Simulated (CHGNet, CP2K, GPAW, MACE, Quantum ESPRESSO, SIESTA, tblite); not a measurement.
# CP2K runs on twisted Ti2CO2 MXene bilayer, 21.79° (70 atoms)

Aim: run twisted Ti2CO2 MXene bilayer, 21.79° (70 atoms) in CP2K and see how near its forces come to a plane-wave reference.

Calculated with CP2K 2026.2; the method is named at each step.

**1. The structure**

The cell holds 70 atoms: 14 C, 28 Ti and 28 O. Its edges and angles: a = 8.017 Å, b = 8.017 Å, c = 23.630 Å, α = 90.0°, β = 90.0°, γ = 120.0°. It derives from Ti2CO2 (Ti2CO2 MXene). Ti2CO2 MXene (a = 3.03 Å) under Ti2CO2 MXene (a = 3.03 Å), bilayer, commensurate cell of 7 unit cells a layer, twist 21.79 deg; facing planes 2.75 Å apart; 12 Å of vacuum; layers as built, displaced by a Gaussian of 0.01 Å. Then every atom was moved at random, 0.05 Å r.m.s. a Cartesian component. Regions: layer 1, 35 atoms (7 C, 14 Ti and 14 O); layer 2, 35 atoms (7 C, 14 Ti and 14 O). Vacuum lies along c.

The yardstick, on the same geometry:

| Quantity | Value |
| --- | --- |
| method | Kohn-Sham DFT, PBE, SSSP efficiency 1.3.0 pseudopotentials, plane waves (Quantum ESPRESSO 7.5); sssp-pbe-1.3.0-efficiency, cutoffs 60/480 Ry, Γ point |
| r.m.s. force component | 0.7965 eV/Å |
| longest force | 4.204 eV/Å |
| time | 12 min on 4 MPI ranks of Arm Neoverse N1, shared host |
| CPU time | 49 min |

**2. PBE, DZVP-MOLOPT-SR, 800/50 Ry, diagonalisation**

Method: Kohn-Sham DFT, PBE, GTH-PBE pseudopotentials, Gaussian and plane waves, DZVP-MOLOPT-SR-GTH, diagonalisation.

input.inp reads:

```
&GLOBAL
  PROJECT cell
  RUN_TYPE ENERGY_FORCE
  PRINT_LEVEL LOW
&END GLOBAL
&FORCE_EVAL
  METHOD QS
  &DFT
    BASIS_SET_FILE_NAME BASIS_MOLOPT
    POTENTIAL_FILE_NAME GTH_POTENTIALS
    &MGRID
      CUTOFF 800
      REL_CUTOFF 50
      NGRIDS 5
    &END MGRID
    &QS
      EPS_DEFAULT 1.0E-12
    &END QS
    &SCF
      SCF_GUESS ATOMIC
      EPS_SCF 5.0E-06
      MAX_SCF 200
      ADDED_MOS 45
      &DIAGONALIZATION
        ALGORITHM STANDARD
      &END DIAGONALIZATION
      &SMEAR ON
        METHOD FERMI_DIRAC
        ELECTRONIC_TEMPERATURE [K] 580
      &END SMEAR
      &MIXING
        METHOD BROYDEN_MIXING
        ALPHA 0.2
        NBROYDEN 12
        BETA 0.05
      &END MIXING
      &PRINT
        &RESTART OFF
        &END RESTART
      &END PRINT
    &END SCF
    &XC
      &XC_FUNCTIONAL PBE
      &END XC_FUNCTIONAL
    &END XC
    &PRINT
      &MULLIKEN ON
      &END MULLIKEN
      &HIRSHFELD ON
        SHAPE_FUNCTION DENSITY
      &END HIRSHFELD
      &MO ON
        EIGENVALUES T
        OCCUPATION_NUMBERS T
        MO_INDEX_RANGE 269 292
        &EACH
          QS_SCF 0
        &END EACH
        ADD_LAST NUMERIC
      &END MO
    &END PRINT
  &END DFT
  &SUBSYS
    &CELL
      A 8.01660 0.00000 0.00000
      B -4.00830 6.94258 0.00000
      C 0.00000 0.00000 23.63000
    &END CELL
    &COORD
      SCALED
      C 0.98830 0.99363 0.34850
      Ti 0.18002 0.22761 0.40413
      Ti 0.23577 0.05097 0.29044
      O 0.23918 0.04849 0.43997
      O 0.18374 0.23484 0.25367
      C 0.14456 0.43139 0.34717
      Ti 0.32731 0.67902 0.40527
      Ti 0.37626 0.46291 0.29082
      O 0.37736 0.48136 0.44228
      O 0.33356 0.66659 0.25393
      C 0.27974 0.85068 0.34538
      Ti 0.47498 0.10254 0.39969
      Ti 0.52618 0.90470 0.29342
      O 0.52032 0.90111 0.44257
      O 0.46677 0.09313 0.25441
      C 0.43200 0.27873 0.34691
      Ti 0.61531 0.52615 0.40328
      Ti 0.66416 0.32857 0.28943
      O 0.66402 0.32788 0.44296
      O 0.61299 0.52082 0.25393
      C 0.57018 0.71693 0.34598
      Ti 0.76778 0.95350 0.40095
      Ti 0.80989 0.75480 0.29055
      O 0.81601 0.76088 0.43944
      O 0.75764 0.95661 0.25349
      C 0.71167 0.15020 0.35092
      Ti 0.88962 0.38166 0.40719
      Ti 0.96216 0.19148 0.29476
      O 0.95977 0.18977 0.44223
      O 0.91626 0.39882 0.25532
      C 0.85532 0.57706 0.34492
      Ti 0.04796 0.80805 0.40196
      Ti 0.09803 0.62367 0.29029
      O 0.09019 0.62526 0.44460
      O 0.05077 0.81900 0.25217
      C 0.14500 0.72557 0.65058
      Ti 0.38288 0.89951 0.70380
      Ti 0.33995 0.66817 0.59484
      O 0.34318 0.66286 0.74120
      O 0.38794 0.91064 0.55717
      C 0.00326 0.99962 0.64966
      Ti 0.23518 0.19014 0.70715
      Ti 0.19754 0.96570 0.59725
      O 0.19661 0.95031 0.74273
      O 0.23875 0.19230 0.56141
      C 0.30055 0.44444 0.65284
      Ti 0.51571 0.61934 0.71051
      Ti 0.48230 0.39149 0.59780
      O 0.47592 0.37851 0.74761
      O 0.52913 0.61699 0.56020
      C 0.57706 0.86096 0.64932
      Ti 0.80788 0.05203 0.70529
      Ti 0.75559 0.79836 0.59752
      O 0.76457 0.81218 0.74521
      O 0.80582 0.04860 0.55863
      C 0.43485 0.15396 0.65158
[... 10 atom lines left out ...]
      Ti 0.10085 0.47204 0.70732
      Ti 0.05144 0.24017 0.59415
      O 0.04149 0.22619 0.74600
      O 0.09672 0.48638 0.55673
    &END COORD
    &KIND C
      BASIS_SET DZVP-MOLOPT-SR-GTH-q4
      POTENTIAL GTH-PBE-q4
    &END KIND
    &KIND Ti
      BASIS_SET DZVP-MOLOPT-SR-GTH-q12
      POTENTIAL GTH-PBE-q12
    &END KIND
    &KIND O
      BASIS_SET DZVP-MOLOPT-SR-GTH-q6
      POTENTIAL GTH-PBE-q6
    &END KIND
  &END SUBSYS
  &PRINT
    &FORCES ON
    &END FORCES
  &END PRINT
&END FORCE_EVAL
```

On the command line:

```
> OMP_NUM_THREADS=1 mpirun -np 4 cp2k.psmp -i input.inp > output.txt
```

Numbers of over 12 decimals in the logs are rounded to 6 here.

Output:

```text
CP2K| version string:                                       CP2K version 2026.2
 CP2K| Input file name                                                 input.inp
 GLOBAL| Basis set file name                                        BASIS_MOLOPT
 GLOBAL| Potential file name                                      GTH_POTENTIALS
 GLOBAL| Run type                                                   ENERGY_FORCE
 GLOBAL| Total number of message passing processes                             4
 GLOBAL| Number of threads for this process                                    1
 TOTAL NUMBERS AND MAXIMUM NUMBERS
  Total number of            - Atomic kinds:                                   3
                             - Atoms:                                         70
                             - Shell sets:                                    70
                             - Shells:                                       434
                             - Primitive Cartesian functions:                378
                             - Cartesian basis functions:                   1456
                             - Spherical basis functions:                   1274
  Maximum angular momentum of- Orbital basis functions:                        3
                             - Local part of the GTH pseudopotential:          2
                             - Non-local part of the GTH pseudopotential:      3
 SCF PARAMETERS         Density guess:                                    ATOMIC
                        max_scf:                                             200
                        eps_scf:                                        5.00E-06
                        added MOs                                        45    0
                        Mixing method:                            BROYDEN_MIXING
                                                charge density mixing in g-space
                        Smear method:                                FERMI_DIRAC
                        Electronic temperature [K]:                        580.0
                        Electronic temperature [a.u.]:                  1.84E-03
                        Accuracy threshold:                             1.00E-10
 Extrapolation method: initial_guess
 Number of electrons:                                                        560
 Number of occupied orbitals:                                                280
 Number of molecular orbitals:                                               325
 Number of orbital functions:                                               1274
 Number of independent orbital functions:                                   1274
 SCF WAVEFUNCTION OPTIMIZATION
  Step     Update method    Convergence         Total energy    Change
     1 NoMix/Diag. 0.20E+00     1.93038009     -2169.0633245922 -2.17E+03
     2 Broy./Diag. 0.20E+00     0.34298839     -2152.8329947872  1.62E+01
     3 Broy./Diag. 0.20E+00     0.09443752     -2158.7025232722 -5.87E+00
     4 Broy./Diag. 0.20E+00     0.06205416     -2158.8495511380 -1.47E-01
[...]
17 Broy./Diag. 0.20E+00     0.00000636     -2161.2789403626  6.12E-04
    18 Broy./Diag. 0.20E+00     0.00000359     -2161.2784617421  4.79E-04
  *** SCF run converged in    18 steps ***
  Electronic density on regular grids:       -559.9999999994        0.0000000006
  Core density on regular grids:              559.9999999998       -0.0000000002
  Total charge density on r-space grids:        0.0000000004
  Total charge density g-space grids:           0.0000000004
  Overlap energy of the core charge distribution:               1.059e-11
  Self energy of the core charge distribution:              -4342.598121
  Core Hamiltonian energy:                                   1145.427228
  Hartree energy:                                            1364.207556
  Exchange-correlation energy:                               -328.313941
  Electronic entropic energy:                                  -0.0011846
  Fermi energy:                                                 0.116453
  Total energy:                                             -2161.278462
  Total energy (extrapolated to T->0):                      -2161.277869
 MO| EIGENVALUES AND OCCUPATION NUMBERS
 MO|
 MO|  Index      Eigenvalue [a.u.]        Eigenvalue [eV]             Occupation
 MO|    269               0.035381               0.962761               2.000000
 MO|    270               0.037044               1.008024               2.000000
 MO|    271               0.037924               1.031970               2.000000
[...]
MO|    291               0.137613               3.744628               0.000020
 MO|    292               0.138999               3.782358               0.000009
 MO| Sum:                                                             560.000000
 MO| E(Fermi):            0.116453 a.u.          3.168849 eV
 !-----------------------------------------------------------------------------!
                     Mulliken Population Analysis
 #  Atom  Element  Kind  Atomic population                           Net charge
       1     C        1          4.247841                             -0.247841
       2     Ti       2         11.326399                              0.673601
       3     Ti       2         11.321460                              0.678540
[...]
69     O        3          6.531990                             -0.531990
      70     O        3          6.535343                             -0.535343
 # Total charge                            560.000000                  0.000000
 !-----------------------------------------------------------------------------!
 !-----------------------------------------------------------------------------!
                           Hirshfeld Charges
  #Atom  Element  Kind  Ref Charge     Population                    Net charge
      1       C      1       4.000          4.344                        -0.344
      2       Ti     2      12.000         11.570                         0.430
      3       Ti     2      12.000         11.560                         0.440
[...]
69       O      3       6.000          6.261                        -0.261
     70       O      3       6.000          6.259                        -0.259
  Total Charge                                                           -0.000
 !-----------------------------------------------------------------------------!
 ENERGY| Total FORCE_EVAL ( QS ) energy [hartree]          -2161.278345
 FORCES| Atomic forces [hartree/bohr]
 FORCES|   Atom     x               y               z               |f|
 FORCES|      1  1.26838898E-02  2.49800727E-02 -1.25311984E-02   3.06906504E-02
 FORCES|      2  1.14877932E-04  2.54238690E-02 -7.01545594E-03   2.63742855E-02
 FORCES|      3  1.74968273E-02 -2.50853332E-02  1.66454585E-02   3.48207438E-02
[...]
FORCES|     69  5.29091914E-03  2.14176594E-02  4.68748165E-03   2.25539895E-02
 FORCES|     70  1.51396018E-02 -1.11521180E-02  6.50512031E-03   1.98970820E-02
 FORCES| Sum    -1.71807238E-04 -8.30610774E-05  5.99194220E-04
 FORCES| Total atomic force                                       6.28848617E-04
```

On 4 MPI ranks of Arm Neoverse N1, shared host.

Banners, paths, timers and routine set-up lines are dropped from the logs unmarked, and long logs keep their key lines alone; longer cuts are marked.

Numbers from this run, and their distance from the reference:

| Property | Result |
| --- | --- |
| r.m.s. force component | 0.8148 eV/Å |
| r.m.s. difference of force components | 26.66 meV/Å |
| longest difference of force vectors | 114.8 meV/Å |
| force difference over r.m.s. force | 3.347 % |
| slope of forces against the reference's | 1.023 |
| correlation of force components | 0.9997 |

Length of the force difference by element (eV/Å):

```tsv
element	atoms	mean	most
C	14	0.022	0.054
O	28	0.026	0.087
Ti	28	0.059	0.11
```

The surroundings of Ti12, whose charge lies farthest from its element's mean, nearest first, numbered as they follow in the input and with coordinates relative to it.

```tsv
atom	x	y	z	distance (Å)	bonds	Hirshfeld charge (e)	Fx	Fy	Fz (eV/Å)
Ti12	0.00	0.00	0.00	0.00	6	0.40	0.40	-0.79	0.03
O4	-1.67	-0.38	0.95	1.96	3	-0.26	-0.38	-0.11	0.36
O19	0.61	1.56	1.02	1.97	3	-0.25	-0.67	0.53	0.24
C16	-1.05	1.22	-1.25	2.04	6	-0.34	-0.83	0.79	-0.22
C26	1.71	0.33	-1.15	2.09	6	-0.33	0.55	-0.05	-0.92
O14	1.17	-1.40	1.01	2.09	3	-0.27	0.10	0.11	-0.40
C11	-0.56	-1.75	-1.28	2.24	6	-0.34	-0.35	0.90	1.04
Ti27	2.21	1.94	0.18	2.94	6	0.45	1.44	-0.19	-1.40
Ti7	0.51	-2.94	0.13	2.99	6	0.42	0.91	-0.61	-0.34
```

Forces lie 3.3 % from the reference's.

**3. PBE, TZVP-MOLOPT (SR for Ti), 800/50 Ry, diagonalisation**

Method: Kohn-Sham DFT, PBE, GTH-PBE pseudopotentials, Gaussian and plane waves, TZVP-MOLOPT-GTH, diagonalisation.

Changes to input.inp since step 2:

```diff
@@ -9,2 +9,3 @@
     BASIS_SET_FILE_NAME BASIS_MOLOPT
+    BASIS_SET_FILE_NAME BASIS_MOLOPT_UCL
     POTENTIAL_FILE_NAME GTH_POTENTIALS
@@ -68,8 +69,8 @@
     &END CELL
-    &COORD
-      SCALED
-[... 70 atom lines left out: the same atoms as in the first run ...]
-    &END COORD
+    &TOPOLOGY
+      COORD_FILE_NAME structure.xyz
+      COORD_FILE_FORMAT XYZ
+    &END TOPOLOGY
     &KIND C
-      BASIS_SET DZVP-MOLOPT-SR-GTH-q4
+      BASIS_SET TZVP-MOLOPT-GTH-q4
       POTENTIAL GTH-PBE-q4
@@ -77,3 +78,3 @@
     &KIND Ti
-      BASIS_SET DZVP-MOLOPT-SR-GTH-q12
+      BASIS_SET TZVP-MOLOPT-SR-GTH-q12
       POTENTIAL GTH-PBE-q12
@@ -81,3 +82,3 @@
     &KIND O
-      BASIS_SET DZVP-MOLOPT-SR-GTH-q6
+      BASIS_SET TZVP-MOLOPT-GTH-q6
       POTENTIAL GTH-PBE-q6
```

structure.xyz reads:

```xyz
70

C 3.94004 6.89836 8.23505
Ti 0.53082 1.58020 9.54959
Ti 1.68577 0.35386 6.86310
O 1.72305 0.33665 10.39649
O 0.53166 1.63040 5.99422
C -0.57026 2.99496 8.20363
Ti -0.09780 4.71415 9.57653
Ti 1.16084 3.21379 6.87208
O 1.09571 3.34188 10.45108
O 0.00212 4.62785 6.00037
C -1.16722 5.90591 8.16133
Ti 3.39671 0.71189 9.44467
Ti 0.59187 6.28095 6.93351
O 0.55928 6.25603 10.45793
O 3.36862 0.64656 6.01171
C 2.34594 1.93511 8.19748
Ti 2.82373 3.65284 9.52951
Ti 4.00730 2.28112 6.83923
O 4.00894 2.27633 10.46714
O 2.82649 3.61583 6.00037
[... 46 atom lines left out ...]
Ti -1.08360 3.27718 16.71397
Ti -0.55030 1.66740 14.03976
O -0.57403 1.57034 17.62798
O -1.17419 3.37673 13.15553
```

Output:

```text
CP2K| version string:                                       CP2K version 2026.2
 CP2K| Input file name                                                 input.inp
 GLOBAL| Basis set file name                                        BASIS_MOLOPT
 GLOBAL| Potential file name                                      GTH_POTENTIALS
 GLOBAL| Run type                                                   ENERGY_FORCE
 GLOBAL| Total number of message passing processes                             4
 GLOBAL| Number of threads for this process                                    1
 TOTAL NUMBERS AND MAXIMUM NUMBERS
  Total number of            - Atomic kinds:                                   3
                             - Atoms:                                         70
[... lines left out ...]
                        Smear method:                                FERMI_DIRAC
[... lines left out ...]
 Number of electrons:                                                        560
[... lines left out ...]
  Step     Update method    Convergence         Total energy    Change
[... lines left out ...]
  *** SCF run converged in    18 steps ***
[... lines left out ...]
  Fermi energy:                                                 0.117950
  Total energy:                                             -2161.436790
  Total energy (extrapolated to T->0):                      -2161.436248
[... lines left out ...]
 MO| E(Fermi):            0.117950 a.u.          3.209593 eV
[... lines left out ...]
       2     Ti       2         11.579869                              0.420131
       3     Ti       2         11.555871                              0.444129
[...]
69     O        3          6.239305                             -0.239305
      70     O        3          6.185920                             -0.185920
 # Total charge                            560.000000                  0.000000
 !-----------------------------------------------------------------------------!
 !-----------------------------------------------------------------------------!
                           Hirshfeld Charges
  #Atom  Element  Kind  Ref Charge     Population                    Net charge
      1       C      1       4.000          4.344                        -0.344
      2       Ti     2      12.000         11.567                         0.433
      3       Ti     2      12.000         11.557                         0.443
[...]
69       O      3       6.000          6.264                        -0.264
     70       O      3       6.000          6.262                        -0.262
  Total Charge                                                           -0.000
 !-----------------------------------------------------------------------------!
 ENERGY| Total FORCE_EVAL ( QS ) energy [hartree]          -2161.436837
 FORCES| Atomic forces [hartree/bohr]
 FORCES|   Atom     x               y               z               |f|
 FORCES|      1  1.30713092E-02  2.44427732E-02 -1.26242998E-02   3.04578600E-02
 FORCES|      2  5.37859773E-04  2.54641525E-02 -7.88342436E-03   2.66619717E-02
 FORCES|      3  1.70592424E-02 -2.46097981E-02  1.67082785E-02   3.42903264E-02
[...]
FORCES|     69  5.19578348E-03  2.12403890E-02  5.31857491E-03   2.25041670E-02
 FORCES|     70  1.50494547E-02 -1.12374646E-02  5.83946621E-03   1.96689111E-02
 FORCES| Sum    -1.71162532E-04 -8.91598284E-05  6.78048572E-04
 FORCES| Total atomic force                                       7.04979399E-04
```

Hardware: 4 MPI ranks.

Numbers from this run, and their distance from the reference:

| Property | Result |
| --- | --- |
| r.m.s. force component | 0.8133 eV/Å |
| r.m.s. difference of force components | 26.61 meV/Å |
| longest difference of force vectors | 117.1 meV/Å |
| force difference over r.m.s. force | 3.34 % |
| slope of forces against the reference's | 1.021 |
| correlation of force components | 0.9997 |

Against the first run (3.3 %), the force difference from the reference is 3.3 %, with 1694 basis functions against 1274.

(Part 1 of 2 ends here.)

[Also dropped from logs without a mark: logging warnings of Python, and SIESTA's first energy breakdown and zero terms.]

[Logs are printed without paths, hosts, clocks, repeated set-up lines and the standing remarks that a program may print on its own settings, such as how far it seeks lower states.]

[Hosts, paths, dates, database ids (printed as entryN), source tags and the programs' standing remarks are cut or masked in the printed files.]
